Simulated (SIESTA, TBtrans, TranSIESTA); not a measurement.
# Green-function transport: 7 atomic layers of Ge(001), Ge-terminated, between Pd(100) leads (relaxed at zero bias, lead layers held), part 3 of 4

Which level of theory is enough for the transmission of 7 atomic layers of Ge(001), Ge-terminated, between Pd(100) leads (relaxed at zero bias, lead layers held)? The current runs along the third cell vector; the first and last atoms are layers of the leads.

SIESTA 5.4.2, TranSIESTA 5.4.2 and TBtrans 5.4.2; PBE, numerical atomic orbitals (DZP), PseudoDojo norm-conserving files converted to PSML; other levels are named step by step (the session's first sound run).

So far. Step 4 (Self-consistent junction, 0 V): The cycle met its tolerances with 279 electrons missing, so this case is not a sound solution and its transmission is not used. The charge balance is the check that shows it. Step 5 (The junction at zero bias, case periodic cell): Counted from each run's Fermi level, the end layer's on-site energies lie 0.011 eV from those of the bulk electrode, a small step on average.

In doubt: a PseudoDojo file used here is known to give poor structures and forces (steps 6, 7, 8, 11), which bears on pressures, cells, forces and phonons.

## Step 6: Transmission at zero bias

This step: PBE, numerical atomic orbitals (DZP), PseudoDojo norm-conserving files converted to PSML; Hamiltonian of the periodic cell between leads' self-energies (TBtrans 5.4.2).

With the Hamiltonian fixed, the transmission follows on an energy grid along the real axis; no further self-consistency is needed.

Input file TBT.fdf:

```
TS.Voltage 0 eV
TBT.HS DEV.TSHS
%block TBT.k
  14 0 0 0.0
  0 14 0 0.0
  0 0 1 0.0
%endblock TBT.k
%block TBT.Contour.line
  from -0.62 eV to 0.62 eV
  delta 0.04 eV
  method mid-rule
%endblock TBT.Contour.line
TBT.T.Bulk true
TBT.DOS.Gf true
TBT.T.Eig 0
TBT.Elecs.Eta 0.0001 eV
%include DEV.fdf
```

Command:

```sh
OMP_NUM_THREADS=1 mpirun -n 4 tbtrans TBT.fdf > periodic.tbt0.out
```

The log of the run:

```text
[set-up: chosen lines alone; mixer, timer, moment and ruler lines and repeats of a warning are left out throughout]
                           *  WELCOME TO TBtrans  *
reinit: Reading from file TBT.fdf
reinit: System Label: DEV
tbt: Number of transport k-points = 100
tbt: Electronic temperature (reference)             =  300.0000 K
tbt: No applied bias
tbt:           >> Electrodes <<
tbt: >> Left
tbt:   Chemical shift                               =    0.000000 eV
tbt:   Electronic temperature                       =  300.000000 K
tbt:   Electrode self-energy imaginary Eta          =  0.1000E-03 eV
tbt: >> Right
tbt:   Chemical shift                               =    0.000000 eV
tbt:   Electronic temperature                       =  300.000000 K
tbt:   Electrode self-energy imaginary Eta          =  0.1000E-03 eV
ts:              >> TBtrans contour <<
 Left principal cell is perfect!
 Right principal cell is perfect!
Region (17): [A]-device
  [ 9 -- 25 ]
  [ 1 -- 8 ]
  [ 9 -- 14 ]
  [ 26 -- 33 ]
  [ 19 -- 25 ]
Region (4): [TRI] device region
tbt: [memory] sum of electrode and sparse: 15.102 MB
tbt: Estimated file size of DEV.TBT.nc: 7.377 MB
[...]
Currents (ensure entire Fermi function window):
Left -> Right, V [V] / I [A]:  0.00000     V /  0.00000     A
Left -> Right, V [V] / P [W]:  0.00000     V /  0.00000     W
```

Elapsed: 5.4 min, on 4 MPI ranks of Arm Neoverse V1, shared host; peak memory 0.24 GiB.

This step gave:

```yaml
transmission_at_the_fermi_level: 0.3279
open_channels_of_the_lead: 3.163
conductance: 0.3244 G₀
conductance_per_area: 1.62e14 S/m²
```

One spin. Table of transmission by energy, zero at the Fermi level:

```csv
energy (eV),transmission
-0.600,0.484
-0.560,0.507
-0.520,0.477
-0.480,0.479
-0.440,0.484
-0.400,0.482
-0.360,0.477
-0.320,0.479
-0.280,0.457
-0.240,0.440
-0.200,0.420
-0.160,0.420
-0.120,0.404
-0.080,0.350
-0.040,0.342
0.000,0.328
0.040,0.299
0.080,0.292
0.120,0.297
0.160,0.279
0.200,0.245
0.240,0.239
0.280,0.235
0.320,0.224
0.360,0.229
0.400,0.237
0.440,0.247
0.480,0.243
0.520,0.233
0.560,0.238
0.600,0.262
```

At the mean Fermi level; k in fractions of b1, b2. Transmission by k, the first 40 of 100 rows:

```csv
k1,k2,weight,t
-0.4286,0,0.0102,0.8289
-0.3571,0,0.0102,0.8067
-0.2857,0,0.0102,0.4123
-0.2143,0,0.0102,0.1416
-0.1429,0,0.0102,0.5317
-0.07143,0,0.0102,0.6832
0,0,0.005102,0.7499
0.5,0,0.005102,0.9585
-0.4286,0.07143,0.0102,0.9565
-0.3571,0.07143,0.0102,0.7979
-0.2857,0.07143,0.0102,0.5262
-0.2143,0.07143,0.0102,0.6121
-0.1429,0.07143,0.0102,0.1605
-0.07143,0.07143,0.0102,1.06
0,0.07143,0.0102,0.6931
0.07143,0.07143,0.0102,1.06
0.1429,0.07143,0.0102,0.1605
0.2143,0.07143,0.0102,0.6121
0.2857,0.07143,0.0102,0.5262
0.3571,0.07143,0.0102,0.7979
0.4286,0.07143,0.0102,0.9565
0.5,0.07143,0.0102,1.018
-0.4286,0.1429,0.0102,0.323
-0.3571,0.1429,0.0102,0.08198
-0.2857,0.1429,0.0102,0.2885
-0.2143,0.1429,0.0102,0.3358
-0.1429,0.1429,0.0102,0.9058
-0.07143,0.1429,0.0102,0.2253
0,0.1429,0.0102,0.5369
0.07143,0.1429,0.0102,0.2253
0.1429,0.1429,0.0102,0.9058
0.2143,0.1429,0.0102,0.3358
0.2857,0.1429,0.0102,0.2885
0.3571,0.1429,0.0102,0.08198
0.4286,0.1429,0.0102,0.323
0.5,0.1429,0.0102,0.2648
-0.4286,0.2143,0.0102,5.29e-4
-0.3571,0.2143,0.0102,0.05395
-0.2857,0.2143,0.0102,0.1039
-0.2143,0.2143,0.0102,0.1458
```

Mulliken DOS an atom, one spin over height of the atomic layer and energy from the Fermi level.

Ten even steps from '_' (0.0 states/eV) to '@' (9.9 states/eV), each cell a mean:
```
%%______________________
==______________________
==______________________
--______________________
--______________________
--______________________
--______________________
--______________________
==______________________
**____________________..
%%____________________..
##____________________..
==__________________....
++__________________..::
@@__________________....
==__________________....
::__________________....
::__________________....
::__________________....
::__________________..__
::__________________..__
::__________________..__
```
Columns: height of the atomic layer (Å) from 8.87 to 27.3 (not evenly spaced); rows upwards: energy from the Fermi level (eV) from -0.6 to 0.6.

One spin. The open channels of the lead by energy, zero at the Fermi level:

energy (eV), open channels of the lead and a bar from the least value:
```
   -0.600       4.65 ############################
   -0.560       4.42 ##########################
   -0.520       4.45 ##########################
   -0.480       4.57 ###########################
   -0.440       4.55 ###########################
   -0.400       4.77 #############################
   -0.360       4.65 ############################
   -0.320       4.73 ############################
   -0.280       4.79 #############################
   -0.240       4.61 ###########################
   -0.200       4.65 ############################
   -0.160       4.95 ##############################
   -0.120       4.61 ###########################
   -0.080       4.26 ########################
   -0.040       3.65 ####################
    0.000       3.16 ################
    0.040       2.69 ############
    0.080       2.27 #########
    0.120       1.98 ######
    0.160       1.98 ######
    0.200       1.68 ####
    0.240       1.47 ##
    0.280       1.19 
    0.320       1.19 
    0.360       1.19 
    0.400       1.23 
    0.440       1.31 #
    0.480       1.31 #
    0.520       1.31 #
    0.560       1.29 #
    0.600       1.29 #
```

One spin; device region. Table of density of states, device by energy, zero at the Fermi level; read off at these points:

```csv
energy (eV),"density of states, device (states/eV)"
-0.600,12.1
-0.560,11.7
-0.520,12.5
-0.480,12.5
-0.440,13.4
-0.400,13.1
-0.360,12.7
-0.320,13.9
-0.280,15.0
-0.240,19.0
-0.200,31.6
-0.160,23.0
-0.120,17.8
-0.080,17.5
-0.040,19.0
0.000,22.4
0.040,21.7
0.080,18.4
0.120,13.0
0.160,11.2
0.200,11.1
0.240,9.09
0.280,8.11
0.320,8.12
0.360,8.19
0.400,8.50
0.440,9.33
0.480,9.97
0.520,10.6
0.560,12.1
0.600,20.1
```

The conductance is 0.324 G0. The layers next to the electrodes carry up to 21 times the density of states of their neighbours, as a mean over the energy window, which a clean join to the bulk electrodes would not give, so these densities of states aren't the junction's own. In two junctions of this kind that were run again with their own Hamiltonian in the electrode layers, the excess vanished and the conductance moved by 4 and 5 % (one of them with a smaller broadening too); single k-points can move more. By hand: With G0 = 2e²/h = 77.48 µS, G = 0.324 × 77.48 µS = 25.1 µS, a resistance of 39.8 kΩ a cell. Per area that is a resistance of 0.00618 Ω µm², or 5.55 fΩ m² once the contact resistance of the lead's 3.189 channels (thermal mean) is taken off.

## Step 7: Self-consistent junction, 0 V, case basis SZP, periodic cell

This step: PBE, numerical atomic orbitals (SZP), PseudoDojo norm-conserving files converted to PSML; periodic run of the junction (SIESTA 5.4.2).

Changed here: basis SZP, periodic cell. A smaller basis is cheaper as a rule and a larger one more complete; the conductance shows what that is worth. The electrode was run again at this level first.

Input file DEV.fdf:

```
SystemLabel DEV
NumberOfAtoms 33
NumberOfSpecies 2
%block ChemicalSpeciesLabel
  1 46 Pd
  2 32 Ge
%endblock ChemicalSpeciesLabel
LatticeConstant 1.0 Ang
%block LatticeVectors
  3.940000 0.000000 0.000000
  0.000000 3.940000 0.000000
  0.000000 0.000000 36.138240
%endblock LatticeVectors
AtomicCoordinatesFormat Ang
%block AtomicCoordinatesAndAtomicSpecies
  0.000000 0.000000 0.985000 1
  1.970000 1.970000 0.985000 1
  1.970000 0.000000 2.955000 1
  0.000000 1.970000 2.955000 1
  0.000000 0.000000 4.925000 1
  1.970000 1.970000 4.925000 1
  1.970000 0.000000 6.895000 1
  0.000000 1.970000 6.895000 1
  0.000000 0.000000 8.880660 1
  1.970000 1.970000 8.859904 1
  1.970000 -0.000000 10.828284 1
  -0.000000 1.970000 10.903371 1
  -0.000000 0.000000 12.443125 2
  1.970000 -0.000000 14.099846 2
  1.970000 1.970000 15.586239 2
  -0.000000 1.970000 17.084422 2
  0.000000 -0.000000 18.582523 2
  1.970000 0.000000 20.068203 2
  1.970000 1.970000 21.726655 2
  1.970000 -0.000000 23.341700 1
  -0.000000 1.970000 23.265806 1
  0.000000 -0.000000 25.312328 1
  1.970000 1.970000 25.288902 1
  1.970000 0.000000 27.265245 1
  -0.000000 1.970000 27.280284 1
  0.000000 0.000000 29.243240 1
  1.970000 1.970000 29.243240 1
  1.970000 0.000000 31.213240 1
  0.000000 1.970000 31.213240 1
  0.000000 0.000000 33.183240 1
  1.970000 1.970000 33.183240 1
  1.970000 0.000000 35.153240 1
  0.000000 1.970000 35.153240 1
%endblock AtomicCoordinatesAndAtomicSpecies
XC.Functional GGA
XC.Authors PBE
PAO.BasisSize SZP
PAO.EnergyShift 0.01 Ry
PAO.SplitNorm 0.15
Mesh.Cutoff 300 Ry
ElectronicTemperature 300 K
Spin non-polarized
MaxSCFIterations 200
SCF.MustConverge true
SCF.DM.Tolerance 0.0001
SCF.H.Tolerance 0.001 eV
SCF.Mixer.Method Pulay
SCF.Mixer.Weight 0.05
SCF.Mixer.History 10
WriteMullikenPop 1
%block kgrid.MonkhorstPack
  8 0 0 0.0
  0 8 0 0.0
  0 0 2 0.0
%endblock kgrid.MonkhorstPack
%block TS.Elecs
  Left
  Right
%endblock TS.Elecs
%block TS.Elec.Left
  HS ELEC.TSHS
  DM-init bulk
  chemical-potential Left
  semi-inf-direction -A3
  electrode-position 1
  bulk true
  Eta 0.0001 eV
  Out-of-core true
  tbt.Out-of-core false
%endblock TS.Elec.Left
%block TS.Elec.Right
  HS ELEC.TSHS
  DM-init bulk
  chemical-potential Right
  semi-inf-direction +A3
  electrode-position end -1
  bulk true
  Eta 0.0001 eV
  Out-of-core true
  tbt.Out-of-core false
%endblock TS.Elec.Right
%block TS.ChemPots
  Left
  Right
%endblock TS.ChemPots
%block TS.ChemPot.Left
  mu V/2
  contour.eq
    begin
      C-Left
      T-Left
    end
%endblock TS.ChemPot.Left
%block TS.Contour.C-Left
  part circle
  from -110.0 eV + V/2 to -10 kT + V/2
  points 40
  method g-legendre
%endblock TS.Contour.C-Left
%block TS.Contour.T-Left
  part tail
  from prev to inf
  points 10
  method g-fermi
%endblock TS.Contour.T-Left
%block TS.ChemPot.Right
  mu -V/2
  contour.eq
    begin
      C-Right
      T-Right
    end
%endblock TS.ChemPot.Right
%block TS.Contour.C-Right
  part circle
  from -110.0 eV - V/2 to -10 kT - V/2
  points 40
  method g-legendre
%endblock TS.Contour.C-Right
%block TS.Contour.T-Right
  part tail
  from prev to inf
  points 10
  method g-fermi
%endblock TS.Contour.T-Right
TS.Elecs.Neglect.Principal true
TS.Contours.Eq.Pole 2.5 eV
%block TS.Contours.nEq
  neq
%endblock TS.Contours.nEq
%block TS.Contour.nEq.neq
  part line
  from -|V|/2 - 5 kT to |V|/2 + 5 kT
  delta 0.02 eV
  method mid-rule
%endblock TS.Contour.nEq.neq
Diag.ParallelOverK true
SaveElectrostaticPotential true
DM.UseSaveDM true
SolutionMethod diagon
TS.HS.Save true
```

Command:

```sh
OMP_NUM_THREADS=1 mpirun -n 4 siesta DEV.fdf > szp.scf0.out
```

The log of the run:

```text
[...]
initatomlists: Number of atoms, orbitals, and projectors:     33   436   594
siesta: k-grid: Number of k-points = 77
Attempting to read DM from file... Failed...
InitMesh: MESH = 48 x 48 x 384 = 884736
[...]
iscf     Eharris(eV)        E_KS(eV)     FreeEng(eV)     dDmax    Ef(eV) dHmax(eV)
[...]
scf:   30  -112828.186219  -112828.186225  -112828.321604  0.000062 -5.366877  0.001749
   scf:   31  -112828.186221  -112828.186223  -112828.321604  0.000015 -5.366865  0.001595
   scf:   32  -112828.186216  -112828.186219  -112828.321604  0.000031 -5.366817  0.001051
   scf:   33  -112828.186216  -112828.186218  -112828.321604  0.000013 -5.366779  0.000385
[...]
SCF Convergence by DM+H criterion
max |DM_out - DM_in|         :     0.0000132303
max |H_out - H_in|      (eV) :     0.0003845114
SCF cycle converged after 33 iterations
siesta:         Total = -112828.186218
siesta:         Fermi =      -5.366779
Job completed
```

Wall time 4.9 min (4 MPI ranks); peak memory 1.3 GiB.

Counted from each run's Fermi level, the end layer's on-site energies lie 0.018 eV from those of the bulk electrode, a small step on average. The largest force on an atom between the electrode layers is 0.32 eV/Å.

## Step 8: T(E) at 0 V

This step: PBE, numerical atomic orbitals (SZP), PseudoDojo norm-conserving files converted to PSML; Hamiltonian of the periodic cell between leads' self-energies (TBtrans 5.4.2).

TBT.fdf is that of step 6.

Command:

```sh
OMP_NUM_THREADS=1 mpirun -n 4 tbtrans TBT.fdf > szp.tbt0.out
```

The log of the run:

```text
[set-up: chosen lines alone; mixer, timer, moment and ruler lines and repeats of a warning are left out throughout]
                           *  WELCOME TO TBtrans  *
reinit: Reading from file TBT.fdf
reinit: System Label: DEV
tbt: Number of transport k-points = 100
tbt: Electronic temperature (reference)             =  300.0000 K
tbt: No applied bias
tbt:           >> Electrodes <<
tbt: >> Left
tbt:   Chemical shift                               =    0.000000 eV
tbt:   Electronic temperature                       =  300.000000 K
[...]
tbt:   Electronic temperature                       =  300.000000 K
tbt:   Electrode self-energy imaginary Eta          =  0.1000E-03 eV
ts:              >> TBtrans contour <<
 Left principal cell is perfect!
 Right principal cell is perfect!
Region (17): [A]-device
  [ 9 -- 25 ]
  [ 1 -- 8 ]
  [ 9 -- 14 ]
  [ 26 -- 33 ]
  [ 19 -- 25 ]
Region (4): [TRI] device region
tbt: [memory] sum of electrode and sparse: 9.393 MB
tbt: Estimated file size of DEV.TBT.nc: 5.200 MB
[...]
Currents (ensure entire Fermi function window):
Left -> Right, V [V] / I [A]:  0.00000     V /  0.00000     A
Left -> Right, V [V] / P [W]:  0.00000     V /  0.00000     W
```

Wall time 99 s (4 MPI ranks); peak memory 0.21 GiB.

One spin. The transmission by energy, zero at the Fermi level:

```csv
energy (eV),transmission
-0.600,0.456
-0.560,0.482
-0.520,0.470
-0.480,0.443
-0.440,0.478
-0.400,0.473
-0.360,0.461
-0.320,0.471
-0.280,0.439
-0.240,0.405
-0.200,0.370
-0.160,0.386
-0.120,0.388
-0.080,0.349
-0.040,0.337
0.000,0.300
0.040,0.270
0.080,0.277
0.120,0.263
0.160,0.230
0.200,0.198
0.240,0.223
0.280,0.236
0.320,0.226
0.360,0.215
0.400,0.213
0.440,0.229
0.480,0.243
0.520,0.228
0.560,0.222
0.600,0.224
```

The conductance is 0.304 G0, 6.1 % under that of the case periodic cell. Per area that is a resistance of 0.00658 Ω µm², or 5.93 fΩ m² once the contact resistance of the lead's 3.059 channels (thermal mean) is taken off.

## Step 9: Self-consistent junction, 0 V, case functional LDA, periodic cell

This step: LDA, numerical atomic orbitals (DZP), PseudoDojo norm-conserving files converted to PSML; periodic run of the junction (SIESTA 5.4.2).

Changed here: functional LDA, periodic cell. The functional moves the levels of the channel against the Fermi level. The electrode was run again at this level first.

Edit DEV.fdf of step 7 so:

```diff
@@ -49,5 +49,5 @@
 %endblock AtomicCoordinatesAndAtomicSpecies
-XC.Functional GGA
-XC.Authors PBE
-PAO.BasisSize SZP
+XC.Functional LDA
+XC.Authors PW92
+PAO.BasisSize DZP
 PAO.EnergyShift 0.01 Ry
```

Command:

```sh
OMP_NUM_THREADS=1 mpirun -n 4 siesta DEV.fdf > lda.scf0.out
```

The log of the run:

```text
[...]
initatomlists: Number of atoms, orbitals, and projectors:     33   620   594
siesta: k-grid: Number of k-points = 77
Attempting to read DM from file... Failed...
InitMesh: MESH = 48 x 48 x 384 = 884736
[...]
iscf     Eharris(eV)        E_KS(eV)     FreeEng(eV)     dDmax    Ef(eV) dHmax(eV)
[...]
scf:   28  -112447.427812  -112447.427868  -112447.560435  0.000212 -5.266928  0.001441
   scf:   29  -112447.427861  -112447.427864  -112447.560435  0.000013 -5.266902  0.001275
   scf:   30  -112447.427858  -112447.427861  -112447.560436  0.000011 -5.266882  0.001133
   scf:   31  -112447.427839  -112447.427850  -112447.560436  0.000046 -5.266800  0.000564
[...]
SCF Convergence by DM+H criterion
max |DM_out - DM_in|         :     0.0000462078
max |H_out - H_in|      (eV) :     0.0005640875
SCF cycle converged after 31 iterations
siesta:         Total = -112447.427850
siesta:         Fermi =      -5.266800
Job completed
```

Elapsed: 10 min, on 4 MPI ranks; peak memory 1.5 GiB.

Counted from each run's Fermi level, the end layer's on-site energies lie 0.011 eV from those of the bulk electrode, a small step on average. The largest force on an atom between the electrode layers is 0.40 eV/Å.

## Step 10: T(E) at 0 V (run 2)

This step: LDA, numerical atomic orbitals (DZP), PseudoDojo norm-conserving files converted to PSML; Hamiltonian of the periodic cell between leads' self-energies (TBtrans 5.4.2).

TBT.fdf is that of step 8.

Command:

```sh
OMP_NUM_THREADS=1 mpirun -n 4 tbtrans TBT.fdf > lda.tbt0.out
```

The log of the run:

```text
[set-up: chosen lines alone; mixer, timer, moment and ruler lines and repeats of a warning are left out throughout]
                           *  WELCOME TO TBtrans  *
reinit: Reading from file TBT.fdf
reinit: System Label: DEV
tbt: Number of transport k-points = 100
tbt: Electronic temperature (reference)             =  300.0000 K
tbt: No applied bias
tbt:           >> Electrodes <<
tbt: >> Left
tbt:   Chemical shift                               =    0.000000 eV
tbt:   Electronic temperature                       =  300.000000 K
[...]
tbt:   Electronic temperature                       =  300.000000 K
tbt:   Electrode self-energy imaginary Eta          =  0.1000E-03 eV
ts:              >> TBtrans contour <<
 Left principal cell is perfect!
 Right principal cell is perfect!
Region (17): [A]-device
  [ 9 -- 25 ]
  [ 1 -- 8 ]
  [ 9 -- 14 ]
  [ 26 -- 33 ]
  [ 19 -- 25 ]
Region (4): [TRI] device region
tbt: [memory] sum of electrode and sparse: 14.658 MB
tbt: Estimated file size of DEV.TBT.nc: 7.377 MB
[...]
Currents (ensure entire Fermi function window):
Left -> Right, V [V] / I [A]:  0.00000     V /  0.00000     A
Left -> Right, V [V] / P [W]:  0.00000     V /  0.00000     W
```

The job ended after 4.9 min (4 MPI ranks; peak memory 0.24 GiB).

One spin. Table of transmission by energy, zero at the Fermi level:

```csv
energy (eV),transmission
-0.600,0.487
-0.560,0.532
-0.520,0.481
-0.480,0.483
-0.440,0.484
-0.400,0.494
-0.360,0.497
-0.320,0.501
-0.280,0.475
-0.240,0.465
-0.200,0.434
-0.160,0.452
-0.120,0.417
-0.080,0.365
-0.040,0.364
0.000,0.345
0.040,0.313
0.080,0.322
0.120,0.308
0.160,0.293
0.200,0.265
0.240,0.248
0.280,0.238
0.320,0.237
0.360,0.243
0.400,0.249
0.440,0.269
0.480,0.261
0.520,0.252
0.560,0.260
0.600,0.285
```

The conductance is 0.343 G0, 5.7 % over that of the case periodic cell. The layers next to the electrodes carry up to 203 times the density of states of their neighbours, as a mean over the energy window, which a clean join to the bulk electrodes would not give, so these densities of states aren't the junction's own. In two junctions of this kind that were run again with their own Hamiltonian in the electrode layers, the excess vanished and the conductance moved by 4 and 5 % (one of them with a smaller broadening too); single k-points can move more. Per area that is a resistance of 0.00585 Ω µm², or 5.24 fΩ m² once the contact resistance of the lead's 3.318 channels (thermal mean) is taken off.

## Step 11: The junction at zero bias

This step: PBE, numerical atomic orbitals (DZP), PseudoDojo norm-conserving files converted to PSML; periodic run of the junction (SIESTA 5.4.2).

 The transverse mesh named in this case acts in the transmission step alone.

Edit DEV.fdf of step 9 so:

```diff
@@ -49,4 +49,4 @@
 %endblock AtomicCoordinatesAndAtomicSpecies
-XC.Functional LDA
-XC.Authors PW92
+XC.Functional GGA
+XC.Authors PBE
 PAO.BasisSize DZP
```

Command:

```sh
OMP_NUM_THREADS=1 mpirun -n 4 siesta DEV.fdf > dense.scf0.out
```

The log of the run:

```text
[...]
initatomlists: Number of atoms, orbitals, and projectors:     33   620   594
siesta: k-grid: Number of k-points = 77
Attempting to read DM from file... Failed...
InitMesh: MESH = 48 x 48 x 384 = 884736
[...]
iscf     Eharris(eV)        E_KS(eV)     FreeEng(eV)     dDmax    Ef(eV) dHmax(eV)
[...]
scf:   28  -112838.431128  -112838.431138  -112838.559887  0.000038 -5.060373  0.002876
   scf:   29  -112838.431121  -112838.431130  -112838.559887  0.000030 -5.060339  0.001574
   scf:   30  -112838.431122  -112838.431126  -112838.559888  0.000035 -5.060323  0.001323
   scf:   31  -112838.431116  -112838.431121  -112838.559888  0.000044 -5.060317  0.000899
[...]
SCF Convergence by DM+H criterion
max |DM_out - DM_in|         :     0.0000436324
max |H_out - H_in|      (eV) :     0.0008993547
SCF cycle converged after 31 iterations
siesta:         Total = -112838.431121
siesta:         Fermi =      -5.060317
Job completed
```

Wall time 11 min (4 MPI ranks); peak memory 1.6 GiB.

Counted from each run's Fermi level, the end layer's on-site energies lie 0.011 eV from those of the bulk electrode, a small step on average.

(Continued in part 4 of 4.)

[Logs are printed without paths, hosts, clocks, repeated set-up lines and the standing remarks that a program may print on its own settings, such as how far it seeks lower states.]

[Hosts, paths, dates, database ids (printed as entryN), source tags and the programs' standing remarks are cut or masked in the printed files.]

[The hand estimate by Mott's formula is printed only where it lies within 25 % of the full integral.]
